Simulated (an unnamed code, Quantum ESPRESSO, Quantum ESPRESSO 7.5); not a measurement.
**silicene, 1 layer: simulated STM images**

Wanted: constant-height and constant-current maps of silicene, 1 layer.

Calculated with Quantum ESPRESSO 7.5; plane-wave DFT, LDA, GBRV ultrasoft pseudopotentials (geometry and cross-check by the unnamed code with PAW datasets; geometry under PBE).

### Step 1. The starting structure

The cell holds 2 atoms: 2 Si. Its edges and angles: a = 3.870 Å, b = 3.870 Å, c = 16.450 Å, α = 90.0°, β = 90.0°, γ = 120.0°. It derives from Si. Vacuum lies along c.

### Step 2. Relaxation with the unnamed code

The geometry comes first, from a plane-wave PAW code, so that the later runs on this slab share one structure.

input.yaml

```yaml
crystal:
  lattice:
    - [3.87, 0.0, 0.0]
    - [-1.935, 3.3515183126, 0.0]
    - [0.0, 0.0, 16.45]
  atoms:
    - { symbol: Si, position: [0.6666666667, 0.3333333333, 0.4863221884] }
    - { symbol: Si, position: [0.3333333333, 0.6666666667, 0.5136778116] }
kpoints:
  mp_grid: { grid: [12, 12, 1] }
hamiltonian:
  xc: pbe
scf:
  occupations: { method: fermi_dirac, width: 0.05 }
  convergence: { dr2_threshold: 1.0e-08 }
relax:
  f_tol: 0.02
output:
  write_potential: true
  write_density: true
  volumetric_format: npy
```

Started as:

```bash
dft run input.yaml --threads 2 --pin off --max-ram 4096MiB --backend cpu --events-out ev --progress --plain --runs-dir out
```

Numbers of over 12 decimals in the logs are rounded to 6 here.

The log of the run:

```text
Engine: dft, x86_64-unknown-linux-gnu
Pseudopotentials: kind: paw
Pseudopotential: Si, paw, valence charge 4, recommended cutoff 420 eV (normal), Si.paw
Functional definition: PBE
  parameter kappa = 0.804
  parameter beta = 0.066725
  exchange = pbe_x(kappa = kappa, mu = beta*pi^2/3)
  correlation = pbe_c(beta = beta)
Crystal: 2 atoms, lattice volume = 213.363 Å³
Basis set: ecut = 420 eV, 4243 PW (Γ), exchange–correlation on 54×54×240 points (8 copies of the dense FFT grid, shifted against one another)
Bands: 8, of which v1, the nominal top of the filled ones, is band 4 counted from 1 (3 counted from 0)
Symmetry: 12 space group operations
Space group: P-3m1 (ITA 164), of the structure as read, at distance tolerance 6.0e-5 Å
k-points: 19 of 144
Non-local potential: Si, projectors of the file, l = 0: 2, l = 1: 2, l = 2: 2
PAW form: soft (Blöchl's): semilocal exchange-correlation on the pseudo side does not see the compensation charge
PAW one-centre angular grid: Si, 110 points (default); XC on 64 Gauss nodes
Initial density: superposition of atomic densities (neutral atoms: chi_scale 0, normalization atom), corrected by the library's trained network
Initial wavefunctions: pseudopotential atomic-orbital guess
Functional: x = pbe(κ = 0.804, μ = 0.219515), c = pbe(β = 0.066725)
SCF iter   1: F=—  HF=-1270.335251 eV  |F-HF|=—  |Δ(HF+E_count)|=         —  Δρ=7.57e-4  dr2=1.74e-3  ethr=1.77e-3  ⟨swp⟩=8.1  Hψ=1634  notcnv=0
preconditioner: auto → LDOS  [metal: Δε(μ)=0.556 eV  Ē_g=8.397 eV  σ=0.050 eV  W_gap=0.50  n_scr=8 (ndim 8)  ℏωp=7.2 eV  f_vac=0.688  D(μ)=0.28/eV (n_scr^D=2)  β→1.0]
SCF iter   2: F=—  HF=-1270.340310 eV  |F-HF|=—  |Δ(HF+E_count)|=   5.06e-3  Δρ=1.28e-4  dr2=3.12e-5  ethr=2.18e-5  ⟨swp⟩=2.8  Hψ=462  notcnv=0
SCF iter   3: F=—  HF=-1270.340333 eV  |F-HF|=—  |Δ(HF+E_count)|=   2.34e-5  Δρ=1.90e-5  dr2=1.45e-6  ethr=3.90e-7  ⟨swp⟩=2.3  Hψ=228  notcnv=0
SCF iter   4: F=—  HF=-1270.340338 eV  |F-HF|=—  |Δ(HF+E_count)|=   5.14e-6  Δρ=6.19e-6  dr2=1.02e-7  ethr=1.81e-8  ⟨swp⟩=2.1  Hψ=228  notcnv=0
iter 5 did not close the SCF: its close was put off for the readings that it lacked (scf_convergence_deferred on its scf_iter line)
SCF iter   5: F=-1270.340339 eV  HF=-1270.340339 eV  |F-HF|=1.11e-8  |Δ(HF+E_count)|=   1.01e-7  Δρ=1.05e-6  dr2=1.96e-9  ethr=1.27e-9  ⟨swp⟩=2.8  Hψ=233  notcnv=0
SCF iter   6: F=-1270.340339 eV  HF=-1270.340339 eV  |F-HF|=5.80e-10  |Δ(HF+E_count)|=   1.09e-8  Δρ=1.03e-7  dr2=2.31e-11  ethr=2.45e-11  ⟨swp⟩=6.1  Hψ=849  notcnv=0
SCF 1 converged in 6 iterations: F = -1270.340339 eV  dr2 = 2.31e-11
  greatest PAW one-centre occupation: 0.650 electrons in one spin orbital (limit 2), on the Si atom at site 1 (counted from 0), in its partial waves of l = 0
relax step   1: F+E_penalty+E_count = -1270.34033854 eV  Δ(F+E_penalty+E_count) = +0.000e0 eV  max|allowed force component| = 1.671e-3 eV/Å  Δτ_max = 0.0000 Å  (6 SCF iters, accepted)
NSCF: frozen V_eff on 19 k-points
the band table was solved once a step of the walk had ended and its energy, with any forces and stress, was formed, with the checks that follow a solve (1754 applications of the Hamiltonian). They found nothing against the state; the energy, forces and stress were not computed again (output.eigenvalues in the input reference)
SCF converged after 6 iterations
Free energy (F): -1270.340339 eV
Harris-Foulkes:  -1270.340339 eV  (|F-HF|=5.80e-10)
Internal energy: -1270.338408 eV  (E = F + TS)
E sigma→0 (E₀):  -1270.339373 eV
Entropy (-TS):   -0.001930 eV (-0.965 meV/atom)
Fermi energy:    -2.512222 eV
--- Per-component energies (eV) ---
  E_band       = -59.643697
  E_kinetic    = 77.628995
  E_local      = -962.039643  (includes V_loc(G=0)·N_el)
  E_nonlocal   = 52.280344
  E_hartree    = 433.994799
  E_xc         = -108.462739
  E_vxc        = -90.789653  (∫ρ·V_xc dr)
  E_paw        = -1025.327790  (= ΣΔE_a)
  E_vpaw       = -4.713392  (= ΣTr[D̂ρ^β])
  E_aug_tail   = 0.000013  (compensation charges beyond the density's cutoff)
  E_ewald      = 261.587614
  E_smearing   = -0.001930  (= −TS)
  E_closure    = 0.000000  (closes the sum)
  Σ components = -1270.340339   (vs F -1270.340339, Δ=0.00e0)
--- Forces (eV/Å), atoms counted from 1 ---
  atom   1  Si     0.00000000    -0.00000000    -0.00167131
  atom   2  Si     0.00000000     0.00000000     0.00167131
  max |Σ_I F_I| component: 1.85e-17 eV/Å
--- Band table (eV; the first three rows and the last of 19) ---
  k-point 0: bands = ["-13.5967", "-5.6709", "-3.7810", "-3.7810", "-0.6657", "0.0695", "0.4546", "0.4546"]
  k-point 1: bands = ["-13.5158", "-5.6163", "-4.3866", "-3.9242", "-0.2597", "0.1237", "0.5322", "0.7537"]
  k-point 2: bands = ["-13.2751", "-5.8229", "-5.1623", "-4.2532", "-0.4173", "0.2458", "1.5446", "1.5731"]
  k-point 18: bands = ["-10.3512", "-10.3512", "-6.9815", "-2.5122", "-2.5122", "1.5006", "3.1295", "3.5688"]
--- Relaxed structure (1 steps of the walk, 1 accepted, 0 SCFs on fresh bases) ---
  F+E_penalty+E_count = -1270.34033854 eV   max|allowed force component| = 1.671e-3 eV/Å
  atoms:
    - { symbol: Si, position: [0.666667, 0.333333, 0.4863221884] }
    - { symbol: Si, position: [0.333333, 0.666667, 0.513678] }
```

Elapsed: 1.4 s, on 2 threads of AMD EPYC 9R45, shared host; peak memory 0.47 GiB.

No atom moved by 0.005 Å in the relaxation.

Numbers from this step:

| Property | Result |
| --- | --- |
| free energy | -1270.3403 eV |
| energy at zero smearing | -1270.3394 eV |
| smearing term TS | 0.001930 eV |
| Fermi energy | -2.512 eV |
| symmetry operations | 12 |

### Step 3. SCF with pw.x

Both faces are alike, so no dipole correction is needed.

Level of this step: plane-wave DFT, LDA, GBRV ultrasoft pseudopotentials (Quantum ESPRESSO 7.5).

scf.in

```
&control
  prefix = 'scf'
  outdir = './out'
  pseudo_dir = './pseudo'
  calculation = 'scf'
  tprnfor = .true.
/
&system
  ibrav = 0
  nat = 2
  ntyp = 1
  ecutwfc = 40
  ecutrho = 200
  occupations = 'smearing'
  smearing = 'gaussian'
  degauss = 0.01
/
&electrons
  conv_thr = 1e-07
  mixing_beta = 0.4
  electron_maxstep = 120
  mixing_mode = 'local-TF'
/
ATOMIC_SPECIES
  Si  28.0850  si_lda_v1.uspp.F.UPF
CELL_PARAMETERS angstrom
  3.86999999997357 0.00000000000000 0.00000000000000
  -1.93499999998679 3.35151831262289 0.00000000000000
  0.00000000000000 0.00000000000000 16.45000000000000
ATOMIC_POSITIONS crystal
  Si  0.666666666667 0.333333333333 0.486322188400
  Si  0.333333333333 0.666666666667 0.513677811600
K_POINTS automatic
  12 12 1 0 0 0
```

Started as:

```bash
OMP_NUM_THREADS=1 mpirun -n 2 pw.x -nk 2 -in scf.in > scf.out
```

The log of the run:

```text
Program PWSCF v.7.5 starts
[citation notice left out]

     Parallel version (MPI & OpenMP), running on       2 processor cores
     Number of MPI processes:                 2
     Threads/MPI process:                     1

     MPI processes distributed on     1 nodes
[...]
Current dimensions of program PWSCF are:
     Max number of different atomic species (ntypx) = 10
     Max number of k-points (npk) =  40000
     Max angular momentum in pseudopotentials (lmaxx) =  4
     Message from routine setup:
     using ibrav=0 with symmetry is DISCOURAGED, use correct ibrav instead

     K-points division:     npool     =       2
     Subspace diagonalization in iterative solution of the eigenvalue problem:
     a serial algorithm will be used

     G-vector sticks info
     --------------------
     sticks:   dense  smooth     PW     G-vecs:    dense   smooth      PW
     Sum         745     583    169                68959    49151    7869

     Using Slab Decomposition

     bravais-lattice index     =            0
     lattice parameter (alat)  =       7.3132  a.u.
     unit-cell volume          =    1439.8428 (a.u.)^3
     number of atoms/cell      =            2
     number of atomic types    =            1
     number of electrons       =         8.00
     number of Kohn-Sham states=            8
     kinetic-energy cutoff     =      40.0000  Ry
     charge density cutoff     =     200.0000  Ry
     scf convergence threshold =      1.0E-07
     mixing beta               =       0.4000
     number of iterations used =            8  local-TF  mixing
     Exchange-correlation= SLA  PZ   NOGX NOGC
                           (   1   1   0   0   0   0   0)

     celldm(1)=   7.313240  celldm(2)=   0.000000  celldm(3)=   0.000000
     celldm(4)=   0.000000  celldm(5)=   0.000000  celldm(6)=   0.000000

     crystal axes: (cart. coord. in units of alat)
               a(1) = (   1.000000   0.000000   0.000000 )
               a(2) = (  -0.500000   0.866025   0.000000 )
               a(3) = (   0.000000   0.000000   4.250646 )

     reciprocal axes: (cart. coord. in units 2 pi/alat)
               b(1) = (  1.000000  0.577350 -0.000000 )
               b(2) = (  0.000000  1.154701  0.000000 )
               b(3) = (  0.000000 -0.000000  0.235258 )

     PseudoPot. # 1 for Si read from file:
     ./pseudo/si_lda_v1.uspp.F.UPF
     Pseudo is Ultrasoft + core correction, Zval =  4.0
     Generated by new atomic code, or converted to UPF format
     Using radial grid of  899 points,  6 beta functions with:
                l(1) =   0
                l(2) =   0
                l(3) =   1
                l(4) =   1
                l(5) =   2
                l(6) =   2
     Q(r) pseudized with  8 coefficients,  rinner =    0.900   0.900   0.900
                                                       0.900   0.900

     atomic species   valence    mass     pseudopotential
     Si                4.00    28.08500     Si( 1.00)

     12 Sym. Ops., with inversion, found

   Cartesian axes

     site n.     atom                  positions (alat units)
         1        Si     tau(   1) = (   0.5000000   0.2886751   2.0671835  )
         2        Si     tau(   2) = (  -0.0000000   0.5773503   2.1834625  )

     number of k points=    19  Gaussian smearing, width (Ry)=  0.0100
                       cart. coord. in units 2pi/alat
        k(    1) = (   0.0000000   0.0000000   0.0000000), wk =   0.0138889
        k(    2) = (   0.0000000   0.0962250   0.0000000), wk =   0.0833333
        k(    3) = (   0.0000000   0.1924501   0.0000000), wk =   0.0833333
        k(    4) = (   0.0000000   0.2886751   0.0000000), wk =   0.0833333
        k(    5) = (   0.0000000   0.3849002   0.0000000), wk =   0.0833333
        k(    6) = (   0.0000000   0.4811252   0.0000000), wk =   0.0833333
        k(    7) = (   0.0000000  -0.5773503   0.0000000), wk =   0.0416667
        k(    8) = (   0.0833333   0.1443376   0.0000000), wk =   0.0833333
        k(    9) = (   0.0833333   0.2405626   0.0000000), wk =   0.1666667
        k(   10) = (   0.0833333   0.3367877   0.0000000), wk =   0.1666667
[...]
k(   19) = (   0.3333333   0.5773503   0.0000000), wk =   0.0277778

     Dense  grid:    68959 G-vectors     FFT dimensions: (  36,  36, 144)

     Smooth grid:    49151 G-vectors     FFT dimensions: (  30,  30, 125)

     Initial potential from superposition of free atoms

     starting charge       7.9988, renormalised to       8.0000

     negative rho (up, down):  5.857E-04 0.000E+00
     Starting wfcs are    8 randomized atomic wfcs

     Self-consistent Calculation

     iteration #  1     ecut=    40.00 Ry     beta= 0.40
     Davidson diagonalization with overlap
     ethr =  1.00E-02,  avg # of iterations =  4.4

     Threshold (ethr) on eigenvalues was too large:
     Diagonalizing with lowered threshold

     Davidson diagonalization with overlap
     ethr =  7.92E-04,  avg # of iterations =  1.3

     negative rho (up, down):  1.708E-04 0.000E+00

     total energy              =     -19.16215528 Ry
     estimated scf accuracy    <       0.06746432 Ry

     iteration #  2     ecut=    40.00 Ry     beta= 0.40
[...]
negative rho (up, down):  7.062E-07 0.000E+00

[...]
total energy              =     -19.14591772 Ry
     estimated scf accuracy    <       0.03788294 Ry

     iteration #  3     ecut=    40.00 Ry     beta= 0.40
[...]
negative rho (up, down):  1.566E-08 0.000E+00

[...]
total energy              =     -19.14937759 Ry
     estimated scf accuracy    <       0.00287552 Ry

     iteration #  4     ecut=    40.00 Ry     beta= 0.40
[...]
total energy              =     -19.14854824 Ry
     estimated scf accuracy    <       0.00222579 Ry

     iteration #  5     ecut=    40.00 Ry     beta= 0.40
[...]
negative rho (up, down):  1.010E-05 0.000E+00

[...]
total energy              =     -19.14868031 Ry
     estimated scf accuracy    <       0.00056152 Ry

     iteration #  6     ecut=    40.00 Ry     beta= 0.40
[...]
negative rho (up, down):  1.004E-03 0.000E+00

[...]
total energy              =     -19.14864668 Ry
     estimated scf accuracy    <       0.00021946 Ry

     iteration #  7     ecut=    40.00 Ry     beta= 0.40
[...]
negative rho (up, down):  1.992E-03 0.000E+00

[...]
total energy              =     -19.14878252 Ry
     estimated scf accuracy    <       0.00009652 Ry

     iteration #  8     ecut=    40.00 Ry     beta= 0.40
[...]
negative rho (up, down):  8.142E-04 0.000E+00

[...]
total energy              =     -19.14879843 Ry
     estimated scf accuracy    <       0.00000441 Ry

     iteration #  9     ecut=    40.00 Ry     beta= 0.40
[...]
negative rho (up, down):  7.842E-04 0.000E+00

[...]
total energy              =     -19.14880124 Ry
     estimated scf accuracy    <       0.00000203 Ry

     iteration # 10     ecut=    40.00 Ry     beta= 0.40
[...]
negative rho (up, down):  7.807E-04 0.000E+00

[...]
End of self-consistent calculation

          k = 0.0000 0.0000 0.0000 (  6201 PWs)   bands (ev):

   -13.7774  -5.8736  -3.9612  -3.9612  -0.9680  -0.1625   0.2388   0.2388

          k = 0.0000 0.0962 0.0000 (  6183 PWs)   bands (ev):

   -13.6967  -5.8184  -4.5771  -4.1050  -0.5429  -0.1066   0.2946   0.5377

          k = 0.0000 0.1925 0.0000 (  6173 PWs)   bands (ev):

   -13.4564  -6.0192  -5.3632  -4.4347  -0.6771   0.0169   1.3007   1.3271

          k = 0.0000 0.2887 0.0000 (  6151 PWs)   bands (ev):

   -13.0627  -7.1900  -5.0995  -4.7929  -1.1132  -0.0621   1.6149   2.4191

          k = 0.0000 0.3849 0.0000 (  6135 PWs)   bands (ev):

   -12.5333  -8.3806  -5.0872  -4.6096  -1.4967  -0.7097   1.7732   3.5280

          k = 0.0000 0.4811 0.0000 (  6148 PWs)   bands (ev):

   -11.9291  -9.3978  -5.2754  -4.0488  -1.8061  -1.4676   2.3405   3.9078

[...]
the Fermi energy is    -2.7008 ev

!    total energy              =     -19.14880151 Ry
     estimated scf accuracy    <       0.00000003 Ry
     smearing contrib. (-TS)   =      -0.00015672 Ry
     internal energy E=F+TS    =     -19.14864479 Ry

     The total energy is F=E-TS. E is the sum of the following terms:
     one-electron contribution =     -61.86348876 Ry
     hartree contribution      =      31.92767486 Ry
     xc contribution           =      -8.43916585 Ry
     ewald contribution        =      19.22633495 Ry

     convergence has been achieved in  10 iterations

     negative rho (up, down):  7.807E-04 0.000E+00

     Forces acting on atoms (cartesian axes, Ry/au):

     atom    1 type  1   force =     0.00000000    0.00000000    0.00390819
     atom    2 type  1   force =     0.00000000    0.00000000   -0.00390819

     Total force =     0.005527     Total SCF correction =     0.000043

[...]
=------------------------------------------------------------------------------=
   JOB DONE.
=------------------------------------------------------------------------------=
```

Numbers from this step:

```
free energy             : -260.5327 eV
energy at zero smearing : -260.5317 eV
Fermi energy            : -2.701 eV
```

### Step 4. Electrostatic potential

The electrostatic potential (plot_num = 11) is written and averaged over planes.

pot.in

```
&inputpp
  prefix = 'scf'
  outdir = './out'
  filplot = 'pot.dat'
  plot_num = 11
/
```

Started as:

```bash
OMP_NUM_THREADS=1 mpirun -n 2 pp.x -in pot.in > pot.out
```

The log of the run:

```text
[banner, memory and clock lines left out]
Program POST-PROC v.7.5 starts

          URL

     ./out/scf.save/

     IMPORTANT: XC functional enforced from input :
     Exchange-correlation= PZ
                           (   1   1   0   0   0   0   0)
     Any further DFT definition will be discarded
     Please, verify this is what you really want

     negative rho (up, down):  7.807E-04 0.000E+00

     Calling punch_plot, plot_num =  11
     Writing data to file  pot.dat
     Message from routine chdens:
     namelist plot not found or invalid, exiting
```

Read from the output:

```
work function of the upper face                                       : 4.785 eV
slope of the potential above                                          : 5.63e-5 eV/Å
upper vacuum line continued to the top atoms, over the Fermi level    : 4.785 eV
work function of the lower face                                       : 4.785 eV
slope of the potential below                                          : -4.27e-5 eV/Å
lower vacuum line continued to the bottom atoms, over the Fermi level : 4.785 eV
```

Electrostatic potential energy of an electron; zero at the Fermi level. The potential energy, planar mean by z:

```
z (Å)  potential energy, planar mean (eV)
  0.0                                4.79
  0.5                                4.79
  1.0                                4.79
  1.5                                4.79
  2.0                                4.79
  2.5                                4.78
  3.0                                4.78
  3.5                                4.78
  4.0                                4.78
  4.5                                4.78
  5.0                                4.77
  5.5                                4.74
  6.0                                4.59
  6.5                                4.03
  7.0                                1.99
  7.5                               -4.50
  8.0                               -13.7
  8.5                               -12.9
  9.0                               -3.57
  9.5                                2.33
 10.0                                4.12
 10.5                                4.62
 11.0                                4.74
 11.5                                4.77
 12.0                                4.78
 12.5                                4.78
 13.0                                4.78
 13.5                                4.78
 14.0                                4.79
 14.5                                4.79
 15.0                                4.79
 15.5                                4.79
 16.0                                4.79
```

The vacuum is flat to 0.1 meV/Å, so its level is well defined. Inside the slab the curve depends on the local part of the pseudopotentials; only the vacuum level has a meaning of its own.

(Continued in part 2 of 4.)

[Logs are printed without paths, hosts, clocks, repeated set-up lines and the standing remarks that a program may print on its own settings, such as how far it seeks lower states.]

[Hosts, paths, dates, database ids (printed as entryN), source tags and the programs' standing remarks are cut or masked in the printed files.]

[Maps of the electrostatic potential energy from the unnamed code leave out the sawtooth potential of an applied field or a dipole correction, so their vacuum need not be flat; planar profiles and work functions include it.]
